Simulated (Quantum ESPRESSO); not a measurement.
# Na3TeBr (invented, antiperovskite type): band edges, effective masses and transport, part 5 of 6

How do electrons and holes move in Na3TeBr (invented, antiperovskite type)? Find the band edges, their curvature and the transport coefficients against doping.

Quantum ESPRESSO 7.5; DFT PBE, scalar-relativistic, plane waves, GBRV ultrasoft pseudopotentials.

So far, gap on the ground-state mesh (eV): step 2 (a first look on a coarse mesh) 2.03; step 3 (relaxing cell and atoms, occupations fixed, SCF threshold …) 2.41. The relaxed cell has a = 5.834 Å (conventional setting).

### 7. Effective masses

The curvature is taken from levels at small steps around each extremum, in 13 directions and at two step lengths.

The input, bands.in:

```
 &control
  verbosity = 'high'
    calculation='bands',
    prefix='x',
    outdir='./tmp',
    pseudo_dir='./pseudo',
 /
 &system
  nbnd = 31
    ibrav=0,
    nat=5,
    ntyp=3,
    ecutwfc=45.0,
    ecutrho=270.0,
    occupations='fixed',
 /
 &electrons
  diago_full_acc = .true.
  diago_thr_init = 1.0d-9
    conv_thr=1.0d-12,
    mixing_beta=0.7,
    electron_maxstep=100,
 /
ATOMIC_SPECIES
 Br     79.9040  Br.upf
 Te    127.6000  Te.upf
 Na     22.9898  Na.upf
CELL_PARAMETERS angstrom
     5.833507903    0.000000000    0.000000000
     0.000000000    5.833507903    0.000000000
     0.000000000    0.000000000    5.833507903
ATOMIC_POSITIONS crystal
 Br     0.000000000   0.000000000   0.000000000
 Te     0.500000000   0.500000000   0.500000000
 Na     0.500000000   0.500000000   0.000000000
 Na     0.500000000   0.000000000   0.500000000
 Na     0.000000000   0.500000000   0.500000000
K_POINTS crystal
 106
   0.000000000  0.000000000  0.000000000 1
   0.007427453  0.000000000  0.000000000 1
   0.000000000  0.007427453  0.000000000 1
   0.000000000  0.000000000  0.007427453 1
   0.005252002  0.005252002  0.000000000 1
   0.005252002 -0.005252002  0.000000000 1
   0.005252002  0.000000000  0.005252002 1
   0.005252002  0.000000000 -0.005252002 1
      [... 98 more points cut here ...]
```

Launch:

```
> OMP_NUM_THREADS=1 mpirun -n 4 pw.x -nk 4 -in bands.in > bands.out
```

Output:

```text
[banner, memory and clock lines left out]
Program PWSCF v.7.5

     Atomic positions and unit cell read from directory:
     ./tmp/x.save/

     Message from routine setup:
     using ibrav=0 with symmetry is DISCOURAGED, use correct ibrav instead

     G-vector sticks info

     bravais-lattice index     =            0
     lattice parameter (alat)  =      11.0237  a.u.
     unit-cell volume          =    1339.6334 (a.u.)^3
     number of atoms/cell      =            5
     number of atomic types    =            3
     number of electrons       =        40.00
     number of Kohn-Sham states=           31
     kinetic-energy cutoff     =      45.0000  Ry
     charge density cutoff     =     270.0000  Ry
     Exchange-correlation=  SLA  PW   PBX  PBC
                           (   1   4   3   4   0   0   0)

     celldm(1)=  11.023732  celldm(2)=   0.000000  celldm(3)=   0.000000
     celldm(4)=   0.000000  celldm(5)=   0.000000  celldm(6)=   0.000000

     crystal axes: (cart. coord. in units of alat)
               a(1) = (   1.000000   0.000000   0.000000 )
               a(2) = (   0.000000   1.000000   0.000000 )
               a(3) = (   0.000000   0.000000   1.000000 )

     reciprocal axes: (cart. coord. in units 2 pi/alat)
               b(1) = (  1.000000  0.000000  0.000000 )
               b(2) = (  0.000000  1.000000  0.000000 )
               b(3) = (  0.000000  0.000000  1.000000 )

     PseudoPot. # 1 for Br read from file:
     ./pseudo/Br.upf
     Pseudo is Ultrasoft + core correction, Zval =  7.0
     Using radial grid of  879 points,  6 beta functions with:
                l(1) =   0
                l(2) =   0
                l(3) =   1
                l(4) =   1
                l(5) =   2
                l(6) =   2
     Q(r) pseudized with  8 coefficients,  rinner =    1.100   1.100   1.100
                                                       1.100   1.100

     PseudoPot. # 2 for Te read from file:
     ./pseudo/Te.upf
     Pseudo is Ultrasoft + core correction, Zval =  6.0
     Using radial grid of  891 points,  5 beta functions with:
                l(1) =   0
                l(2) =   0
                l(3) =   1
                l(4) =   1
                l(5) =   2
     Q(r) pseudized with  6 coefficients,  rinner =    1.800   1.800   1.800
                                                       1.800   1.800

     PseudoPot. # 3 for Na read from file:
     ./pseudo/Na.upf
     Pseudo is Ultrasoft, Zval =  9.0
     Using radial grid of  819 points,  5 beta functions with:
                l(1) =   0
                l(2) =   0
                l(3) =   1
                l(4) =   1
                l(5) =   2
     Q(r) pseudized with  8 coefficients,  rinner =    1.250   1.250   1.250
                                                       1.250   1.250

     atomic species   valence    mass     pseudopotential
     Br                7.00    79.90400     Br( 1.00)
     Te                6.00   127.60000     Te( 1.00)
     Na                9.00    22.98980     Na( 1.00)

     48 Sym. Ops., with inversion, found

   Cartesian axes

     site n.     atom                  positions (alat units)
         1        Br     tau(   1) = (   0.0000000   0.0000000   0.0000000  )
         2        Te     tau(   2) = (   0.5000000   0.5000000   0.5000000  )
         3        Na     tau(   3) = (   0.5000000   0.5000000   0.0000000  )
         4        Na     tau(   4) = (   0.5000000   0.0000000   0.5000000  )
         5        Na     tau(   5) = (   0.0000000   0.5000000   0.5000000  )

   Crystallographic axes

     site n.     atom                  positions (cryst. coord.)
         1        Br     tau(   1) = (  0.0000000  0.0000000  0.0000000  )
         2        Te     tau(   2) = (  0.5000000  0.5000000  0.5000000  )
         3        Na     tau(   3) = (  0.5000000  0.5000000  0.0000000  )
         4        Na     tau(   4) = (  0.5000000  0.0000000  0.5000000  )
         5        Na     tau(   5) = (  0.0000000  0.5000000  0.5000000  )

     number of k points=   106
                       cart. coord. in units 2pi/alat
        k(    1) = (   0.0000000   0.0000000   0.0000000), wk =   0.0188679
        k(    2) = (   0.0074275   0.0000000   0.0000000), wk =   0.0188679
        k(    3) = (   0.0000000   0.0074275   0.0000000), wk =   0.0188679
        k(    4) = (   0.0000000   0.0000000   0.0074275), wk =   0.0188679
        k(    5) = (   0.0052520   0.0052520   0.0000000), wk =   0.0188679
        k(    6) = (   0.0052520  -0.0052520   0.0000000), wk =   0.0188679
        [...]

                       cryst. coord.
        k(    1) = (   0.0000000   0.0000000   0.0000000), wk =   0.0188679
        k(    2) = (   0.0074275   0.0000000   0.0000000), wk =   0.0188679
        k(    3) = (   0.0000000   0.0074275   0.0000000), wk =   0.0188679
        k(    4) = (   0.0000000   0.0000000   0.0074275), wk =   0.0188679
        k(    5) = (   0.0052520   0.0052520   0.0000000), wk =   0.0188679
        k(    6) = (   0.0052520  -0.0052520   0.0000000), wk =   0.0188679
        [...]

     Dense  grid:   100377 G-vectors     FFT dimensions: (  60,  60,  60)

     Smooth grid:    54795 G-vectors     FFT dimensions: (  48,  48,  48)

     Dynamical RAM for                 wfc:       3.23 MB

     Dynamical RAM for     wfc (w. buffer):       3.23 MB

     Dynamical RAM for           str. fact:       4.59 MB

     Dynamical RAM for           local pot:       0.00 MB

     Dynamical RAM for          nlocal pot:       7.29 MB

     Dynamical RAM for                qrad:       3.96 MB

     Dynamical RAM for          rho,v,vnew:       9.54 MB

     Dynamical RAM for           G-vectors:       6.16 MB

     Dynamical RAM for          h,s,v(r/c):       0.18 MB

     Dynamical RAM for          <psi|beta>:       0.03 MB

     Dynamical RAM for                 psi:       6.46 MB

     Dynamical RAM for                hpsi:       6.46 MB

     Dynamical RAM for                spsi:       6.46 MB

     Dynamical RAM for      wfcinit/wfcrot:       6.48 MB

     Dynamical RAM for           addusdens:      73.52 MB

     The potential is recalculated from file :
     ./tmp/x.save/charge-density

     Starting wfcs are   23 randomized atomic wfcs +    8 random wfcs

     Band Structure Calculation
     Davidson diagonalization with overlap

     Computing kpt #:     1  of    27 on this pool

     Computing kpt #:     2  of    27 on this pool

     Computing kpt #:     3  of    27 on this pool

     Computing kpt #:     4  of    27 on this pool

     Computing kpt #:     5  of    27 on this pool

     Computing kpt #:     6  of    27 on this pool

     Computing kpt #:     7  of    27 on this pool

     Computing kpt #:     8  of    27 on this pool

     Computing kpt #:     9  of    27 on this pool

     Computing kpt #:    10  of    27 on this pool

     Computing kpt #:    11  of    27 on this pool

     Computing kpt #:    12  of    27 on this pool

     Computing kpt #:    13  of    27 on this pool

     Computing kpt #:    14  of    27 on this pool

     Computing kpt #:    15  of    27 on this pool

     Computing kpt #:    16  of    27 on this pool

[...]
Computing kpt #:    20  of    27 on this pool

     Computing kpt #:    21  of    27 on this pool

     Computing kpt #:    22  of    27 on this pool

     Computing kpt #:    23  of    27 on this pool

     Computing kpt #:    24  of    27 on this pool

     Computing kpt #:    25  of    27 on this pool

     Computing kpt #:    26  of    27 on this pool

     Computing kpt #:    27  of    27 on this pool

     ethr =  1.00E-09,  avg # of iterations = 64.5

     End of band structure calculation

          k = 0.0000 0.0000 0.0000 (  6859 PWs)   bands (ev):

   -51.0629 -51.0625 -51.0625 -22.9987 -22.9987 -22.9987 -22.9971 -22.9971
   -22.9971 -22.9562 -22.9562 -22.9562 -12.3576  -8.7997  -0.7742  -0.7742
    -0.7742  -0.0487  -0.0487  -0.0487   2.3589   4.4170   4.4170   7.0143
     7.0143   7.0143   7.9654   7.9654   7.9654   8.6232   8.6232

          k = 0.0074 0.0000 0.0000 (  6859 PWs)   bands (ev):

   -51.0629 -51.0625 -51.0625 -22.9987 -22.9987 -22.9987 -22.9971 -22.9971
   -22.9971 -22.9562 -22.9562 -22.9562 -12.3576  -8.7997  -0.7743  -0.7741
    -0.7741  -0.0492  -0.0487  -0.0487   2.3597   4.4172   4.4175   7.0132
     7.0132   7.0145   7.9643   7.9653   7.9653   8.6095   8.6245

          k = 0.0000 0.0074 0.0000 (  6859 PWs)   bands (ev):

   -51.0629 -51.0625 -51.0625 -22.9987 -22.9987 -22.9987 -22.9971 -22.9971
   -22.9971 -22.9562 -22.9562 -22.9562 -12.3576  -8.7997  -0.7743  -0.7741
    -0.7741  -0.0492  -0.0487  -0.0487   2.3597   4.4172   4.4175   7.0132
     7.0132   7.0145   7.9643   7.9653   7.9653   8.6095   8.6245

          k = 0.0000 0.0000 0.0074 (  6859 PWs)   bands (ev):

   -51.0629 -51.0625 -51.0625 -22.9987 -22.9987 -22.9987 -22.9971 -22.9971
   -22.9971 -22.9562 -22.9562 -22.9562 -12.3576  -8.7997  -0.7743  -0.7741
    -0.7741  -0.0492  -0.0487  -0.0487   2.3597   4.4172   4.4175   7.0132
     7.0132   7.0145   7.9643   7.9653   7.9653   8.6095   8.6245

     [... levels at further points cut ...]
          k = 0.0161-0.0161-0.0161 (  6862 PWs)   bands (ev):

   -51.0629 -51.0625 -51.0625 -22.9987 -22.9987 -22.9987 -22.9971 -22.9971
   -22.9971 -22.9563 -22.9562 -22.9562 -12.3576  -8.7994  -0.7752  -0.7752
    -0.7716  -0.0563  -0.0496  -0.0496   2.3697   4.4224   4.4224   7.0012
     7.0012   7.0135   7.9474   7.9659   7.9659   8.5607   8.5607

     XML data file, pseudopotentials, collected wavefunctions
```

Elapsed: 2 min, on 4 MPI ranks of Arm Neoverse N1, shared host; peak memory 0.14 GiB.

Numbers from this step:

```
gap                             : 2.408 eV
least direct gap at the extrema : 2.408 eV
```

Principal masses from central differences at 0.008 and 0.03 1/Å; none where several bands meet, where no mass tensor could be fitted or where the gap at the point is too small for a parabola; 0.04 and 0.08 1/Å away from Γ, extrapolated to zero step, since the plane-wave count jumps with k. Band extrema:

```
      band  point  k1  k2  k3  valleys in the zone  degeneracy  E - E_VBM (eV)  direct gap there (eV)  m1 (m_e)  m2 (m_e)  m3 (m_e)  DOS mass of one valley (m_e)  conductivity mass (m_e)  non-parabolicity (1/eV)
conduction      Γ   0   0   0                    1           1           2.408                  2.408     0.318     0.318     0.318                         0.318                    0.318                        -
   valence      Γ   0   0   0                    1           3               0                  2.408         -         -         -                             -                        -                        -
```

Cartesian directions of the cell. Directional masses, by row:

```
      band  point  branch from the edge  offset from the edge (eV)  m along 100 (m_e)  m along 010 (m_e)  m along 001 (m_e)  m along 110 (m_e)  m along 101 (m_e)  m along 011 (m_e)  m along 111 (m_e)
conduction      Γ                     1                          0              0.318              0.318              0.318              0.318              0.318              0.318              0.318
   valence      Γ                     1                          0               3.06               3.06               3.06               4.12               4.12               4.12               3.68
   valence      Γ                     2                          0               3.06               3.06               3.06               3.06               3.06               3.06               3.68
   valence      Γ                     3                          0              0.468              0.468              0.468               0.45               0.45               0.45              0.445
```

Band alignment, in eV, zero at the valence-band maximum:

```
              energy (eV)
conduction Γ         2.41
   valence Γ         0.00
   valence Γ         0.00
   valence Γ         0.00
```

The refined gap is 2.408 eV, within a few meV of the value on the ground-state mesh. The valence top is threefold here, which spin–orbit coupling would split.

(Continued in part 6 of 6.)

[Launcher and loader lines and one remark on files are left out of these logs.]

[Logs are printed without paths, hosts, clocks, repeated set-up lines and the standing remarks that a program may print on its own settings, such as how far it seeks lower states.]

[Hosts, paths, dates, database ids (printed as entryN), source tags and the programs' standing remarks are cut or masked in the printed files.]
